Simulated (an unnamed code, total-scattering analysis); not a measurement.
**From input file to S(Q): BeF2**

Aim: the structure of BeF2 at 1920 K, and the X-ray and neutron patterns it would give.

Method: ab initio molecular dynamics with the unnamed code (PBE, plane waves, PAW set soft_1, Nose-Hoover chain, no spin, fixed volume). Composition: Be 33.3, F 66.7 atom %; 72 atoms. The average runs over 1.06 ps of 72 atoms, so shells between rare elements are rough. Mean temperature 1928 K, largest m.s.d. 2.78 Å², energy drift +60 meV an atom (last third less first, no steady trend); the first quarter of the run is discarded. Preparation: a classical melt of SiO2 with the elements renamed and the cell rescaled, then 0.4 ps at 1920 K with a cheaper basis and a friction of 10 ps⁻¹ (mean temperature of the first stage 1713 K), too short to forget the start in full. So short a stretch relaxes bonds and nearest shells but still remembers its start.

## The run

The step of 1.5 fs has to resolve the fastest vibration, that of the lightest atoms and stiffest bonds. The volume is fixed, since the run is too short for a cell to find its own; the mean pressure then hints how far the functional is from its own density, with errors up to a few GPa from cell size, k-points and loose SCF steps (the program warns of the last). One k-point, Γ, is the usual economy for a cell of this size. Smeared occupations keep the forces smooth should levels come near the Fermi energy.

The input, input.yaml:

```yaml
crystal:
  lattice:
    - [9.8674, 0.0, 0.0]
    - [0.0, 9.8674, 0.0]
    - [0.0, 0.0, 9.8674]
  atoms:
    - { symbol: Be, position: [0.55874, 0.15394, 0.30914] }
    - { symbol: Be, position: [0.0429, 0.8324, 0.77324] }
    - { symbol: Be, position: [0.1421, 0.02409, 0.95406] }
    - { symbol: Be, position: [0.79924, 0.98002, 0.65245] }
[... 66 atom lines left out ...]
    - { symbol: F, position: [0.44201, 0.03826, 0.35386] }
    - { symbol: F, position: [0.17494, 0.65879, 0.46223] }
kpoints:
  mp_grid: { grid: [1, 1, 1] }
scf:
  occupations: { method: fermi_dirac, width: 0.1655 }
hamiltonian:
  xc: pbe
  pseudopotentials: { kind: paw, paw: { folder: soft_1 } }
output:
  forces: true
  stress: true
md:
  timestep: 1.5
  n_steps: 941
  ensemble: nvt_nose_hoover
  temperature: 1920.0
  initial_velocities: maxwell_boltzmann
  seed: 7
```

```console
$ dft run input.yaml --threads 4 --pin off --max-ram 10240MiB --backend cpu --events-out ev --progress --plain --runs-dir out
```

```text
Warning: md: disabling space-group detection — thermal motion breaks the input geometry's symmetry, so no spatial operation reduces the k-mesh or symmetrises the density; time reversal is kept, so that k and −k are [...]
Warning: output.stress: scf.convergence.dr2_threshold = 7.2e-8 eV (the default of an md: trajectory) is looser than the 7.2e-9 eV advised for a printed stress (1e-10 eV for each atom of the cell: 72). What an SCF [...]
Warning: RAYON_NUM_THREADS=4 ignored (pool sized by the plan → 4); use --threads N
band count auto-derived: 271 (N_el = 384.0; filled up to band 192; 264 by the electrons, moments and atoms)
Engine: dft, aarch64-unknown-linux-gnu
Pseudopotential: Be, paw, valence charge 2, recommended cutoff 420 eV (normal), soft_1/Be.paw
Pseudopotential: F, paw, valence charge 7, recommended cutoff 420 eV (normal), soft_1/F.paw
Functional definition: PBE
Crystal: 72 atoms, lattice volume = 960.745 Å³
Basis set: ecut = 420 eV, 18805 PW (Γ), exchange–correlation on 144×144×144 points (8 copies of the dense FFT grid, shifted against one another)
Bands: 271, of which v1, the nominal top of the filled ones, is band 192 counted from 1 (191 counted from 0)
k-points: 1
[... other set-up lines, SCF lines and steps between those shown are left out ...]
md step     0: t =     0.00 fs  T =  1920.0 K  F+E_penalty+E_count = -41108.15185524 eV  E_kin = 17.620723 eV  conserved = -41090.53113219 eV  P_inst = 1.7640 GPa  (11 SCF iters)
md step     1: t =     1.50 fs  T =  1944.0 K  F+E_penalty+E_count = -41108.37289562 eV  E_kin = 17.841317 eV  conserved = -41090.53156592 eV  P_inst = 1.5404 GPa  (9 SCF iters)
md step    37: t =    55.50 fs  T =  1984.4 K  F+E_penalty+E_count = -41108.61232122 eV  E_kin = 18.211719 eV  conserved = -41090.52790531 eV  P_inst = -0.7632 GPa  (5 SCF iters)
md step    74: t =   111.00 fs  T =  2046.9 K  F+E_penalty+E_count = -41108.77870670 eV  E_kin = 18.785594 eV  conserved = -41090.53686322 eV  P_inst = 0.6778 GPa  (5 SCF iters)
md step   111: t =   166.50 fs  T =  1929.3 K  F+E_penalty+E_count = -41106.84829063 eV  E_kin = 17.705985 eV  conserved = -41090.52835224 eV  P_inst = 2.1011 GPa  (7 SCF iters)
md step   148: t =   222.00 fs  T =  2035.7 K  F+E_penalty+E_count = -41106.22751611 eV  E_kin = 18.682613 eV  conserved = -41090.52508313 eV  P_inst = 2.4620 GPa  (5 SCF iters)
md step   185: t =   277.50 fs  T =  1924.9 K  F+E_penalty+E_count = -41103.30084023 eV  E_kin = 17.665443 eV  conserved = -41090.50630106 eV  P_inst = 3.4506 GPa  (5 SCF iters)
md step   222: t =   333.00 fs  T =  2087.1 K  F+E_penalty+E_count = -41103.77513179 eV  E_kin = 19.154183 eV  conserved = -41090.50859000 eV  P_inst = -0.0647 GPa  (5 SCF iters)
md step   259: t =   388.50 fs  T =  1845.7 K  F+E_penalty+E_count = -41101.15203070 eV  E_kin = 16.938924 eV  conserved = -41090.48077993 eV  P_inst = 0.6416 GPa  (5 SCF iters)
md step   296: t =   444.00 fs  T =  2348.3 K  F+E_penalty+E_count = -41105.85799633 eV  E_kin = 21.551437 eV  conserved = -41090.50465372 eV  P_inst = 1.6744 GPa  (7 SCF iters)
md step   333: t =   499.50 fs  T =  2040.8 K  F+E_penalty+E_count = -41105.35324832 eV  E_kin = 18.729138 eV  conserved = -41090.52584179 eV  P_inst = 2.2958 GPa  (5 SCF iters)
md step   370: t =   555.00 fs  T =  1854.4 K  F+E_penalty+E_count = -41106.19964511 eV  E_kin = 17.018838 eV  conserved = -41090.52331198 eV  P_inst = 3.3046 GPa  (9 SCF iters)
md step   407: t =   610.50 fs  T =  1775.3 K  F+E_penalty+E_count = -41106.40497166 eV  E_kin = 16.293119 eV  conserved = -41090.51883705 eV  P_inst = 1.0338 GPa  (5 SCF iters)
md step   444: t =   666.00 fs  T =  1828.2 K  F+E_penalty+E_count = -41106.68584892 eV  E_kin = 16.778586 eV  conserved = -41090.51897581 eV  P_inst = 1.9480 GPa  (5 SCF iters)
md step   481: t =   721.50 fs  T =  1850.5 K  F+E_penalty+E_count = -41106.15034243 eV  E_kin = 16.983111 eV  conserved = -41090.51868347 eV  P_inst = 1.1116 GPa  (6 SCF iters)
md step   518: t =   777.00 fs  T =  1859.7 K  F+E_penalty+E_count = -41105.12209843 eV  E_kin = 17.067560 eV  conserved = -41090.51608261 eV  P_inst = 3.0049 GPa  (5 SCF iters)
md step   555: t =   832.50 fs  T =  1730.8 K  F+E_penalty+E_count = -41102.35527148 eV  E_kin = 15.884276 eV  conserved = -41090.48680824 eV  P_inst = 2.0826 GPa  (6 SCF iters)
md step   592: t =   888.00 fs  T =  1726.2 K  F+E_penalty+E_count = -41100.66961441 eV  E_kin = 15.841945 eV  conserved = -41090.47982093 eV  P_inst = 2.9846 GPa  (7 SCF iters)
md step   629: t =   943.50 fs  T =  1882.6 K  F+E_penalty+E_count = -41099.86190468 eV  E_kin = 17.277140 eV  conserved = -41090.49191999 eV  P_inst = -0.1821 GPa  (5 SCF iters)
md step   666: t =   999.00 fs  T =  1900.9 K  F+E_penalty+E_count = -41098.25499824 eV  E_kin = 17.445778 eV  conserved = -41090.48489076 eV  P_inst = 2.3770 GPa  (5 SCF iters)
md step   703: t =  1054.50 fs  T =  2085.4 K  F+E_penalty+E_count = -41100.01599291 eV  E_kin = 19.138359 eV  conserved = -41090.47479478 eV  P_inst = 0.9557 GPa  (6 SCF iters)
md step   740: t =  1110.00 fs  T =  2085.0 K  F+E_penalty+E_count = -41100.76206492 eV  E_kin = 19.135409 eV  conserved = -41090.50429584 eV  P_inst = 2.9233 GPa  (9 SCF iters)
md step   777: t =  1165.50 fs  T =  1806.1 K  F+E_penalty+E_count = -41098.80755757 eV  E_kin = 16.575274 eV  conserved = -41090.49723278 eV  P_inst = 0.7338 GPa  (6 SCF iters)
md step   814: t =  1221.00 fs  T =  1897.4 K  F+E_penalty+E_count = -41100.06665553 eV  E_kin = 17.413533 eV  conserved = -41090.50716890 eV  P_inst = 2.3347 GPa  (5 SCF iters)
md step   851: t =  1276.50 fs  T =  1808.1 K  F+E_penalty+E_count = -41100.04083864 eV  E_kin = 16.593602 eV  conserved = -41090.50762410 eV  P_inst = 1.5791 GPa  (6 SCF iters)
md step   888: t =  1332.00 fs  T =  1844.0 K  F+E_penalty+E_count = -41101.34380157 eV  E_kin = 16.923642 eV  conserved = -41090.50692670 eV  P_inst = 1.2324 GPa  (5 SCF iters)
md step   925: t =  1387.50 fs  T =  2106.3 K  F+E_penalty+E_count = -41104.64126285 eV  E_kin = 19.330593 eV  conserved = -41090.51756587 eV  P_inst = 2.1539 GPa  (5 SCF iters)
[... last step's energies and forces left out ...]
--- MD trajectory: 941 steps, t = 0.0 → 1411.5 fs ---
  final state: T = 2021.7 K   F+E_penalty+E_count = -41104.41770273 eV   E_kin = 18.553908 eV
  conserved energy: peak-to-peak 9.307e-2 eV (1.293e-3 eV/atom) over 1411.5 fs
```

Run time: 79 min on 4 threads of Arm Neoverse V1, on a shared host, peak memory 1.1 GiB.

## Analysis

S(Q) is the Faber–Ziman total, Σ ci cj fi fj (Sij − 1)/⟨f⟩² + 1. Below 4 Å⁻¹ the partials are summed on the cell's own reciprocal vectors (from 0.64 Å⁻¹) and folded with a Gaussian of σ = 0.14 Å⁻¹; above it they are transforms of g(r) out to 6.7 Å, tapered over the last 40 %. The fold lowers sharp peaks, and with so few vectors their positions are good to about 0.1 Å⁻¹. X-rays take neutral-atom form factors, neutrons coherent lengths (Be 7.79, F 5.654 fm). G(r) = 4πrρ₀[g(r) − 1] carries the resolution of a Lorch-windowed transform up to 20 Å⁻¹. The patterns are simulated, not measured. The cell is small: beyond half the box only the part of each shell inside it is counted, and low-Q values rest on few vectors. It is averaged over 142 frames.

| T (K) | state | density (g/cm³) | first clear X-ray maximum (Å⁻¹) | its height (X-ray) | first clear neutron maximum (Å⁻¹) | its height (neutron) | Be–F (Å) | F around Be | F–F (Å) | held | D over the elements, rough (10⁻⁹ m²/s) |
| --- | --- | --- | --- | --- | --- | --- | --- | --- | --- | --- | --- |
| 1920 | liquid | 1.950 | 2.89 | 1.55 | 1.63 | 1.27 | 1.53 | 3.87 | 2.53 | volume, 1.9 GPa mean | - |

neutron S(Q):

```csv
Q (Å⁻¹),1920 K
0.8,0.27
1.1,0.54
1.4,0.98
1.7,1.23
2.0,0.96
2.3,0.74
2.6,0.69
2.9,0.74
3.2,0.78
3.5,0.75
3.8,0.79
4.1,0.88
4.4,1.05
4.7,1.25
5.0,1.37
5.3,1.33
5.6,1.16
5.9,0.98
6.2,0.89
6.5,0.86
6.8,0.85
7.1,0.86
7.4,0.89
7.7,0.96
8.0,1.02
8.3,1.06
8.6,1.07
8.9,1.07
```

At 1920 K the maxima of S(Q), Q in Å⁻¹ (height), are X-ray: 2.89 (1.55), 5.29 (1.33), 8.28 (1.06); neutron: 1.63 (1.27), 5.08 (1.37), 8.72 (1.08). Weak or low-Q maxima rest on few vectors and may or may not be a real pre-peak: X-ray 1.61 (0.71). Its shells:

| pair | first peak (Å) | g there | first minimum (Å) | g there | neighbours | X-ray weight (f = Z) | neutron weight |
| --- | --- | --- | --- | --- | --- | --- | --- |
| Be–F | 1.53 | 6.9 | 2.42 | 0.13 | 3.9 F per Be, 1.9 Be per F | 0.30 | 0.48 |
| F–F | 2.53 | 2.6 | 3.56 | 0.67 | 8.8 | 0.67 | 0.35 |
| Be–Be | 2.95 | 2.3 | 3.62 | 0.43 | 3.9 | 0.03 | 0.17 |

Bonded neighbours (only these pairs count: cutoffs Be–F 2.42 Å): Be: 3 18 %, 4 78 %, 5 3.9 %; F: 1 9.3 %, 2 88 %, 3 2.4 %. F–Be–F peak at 106° and Be–F–Be peak at 140°. These counts come from 15 frames.

**Reading.** The first Be–F shell holds 3.9 F at 1.53 Å. The first F–F shell holds 8.8 F at 2.53 Å, with no empty gap behind it, so neighbours come and go. In Bhatia–Thornton form S_CC/(c₁c₂) peaks at 2.80 Å⁻¹ with 2.43, the mark of chemical order: unlike neighbours are preferred. Unlike atoms are nearest: the pair functions peak at 1.53 Å (Be–F) and 2.53 Å (F–F). The ratio of these peaks, 1.65 (±0.04), compares with 1.73 for a triangle, 1.63 for a tetrahedron and 1.41 for an octahedron, and Be has 3.9 anions. The weights that differ most between the probes (X-ray, neutron): F–F 0.67 and 0.35, Be–F 0.30 and 0.48 and Be–Be 0.03 and 0.17. The first neutron maximum, at 1.63 Å⁻¹, has Q r₁ = 2.5, far below the 7.7 of dense packing: it marks order on a period of 3.9 Å, between structural units.

[Logs are printed without paths, hosts, clocks, repeated set-up lines and the standing remarks that a program may print on its own settings, such as how far it seeks lower states.]
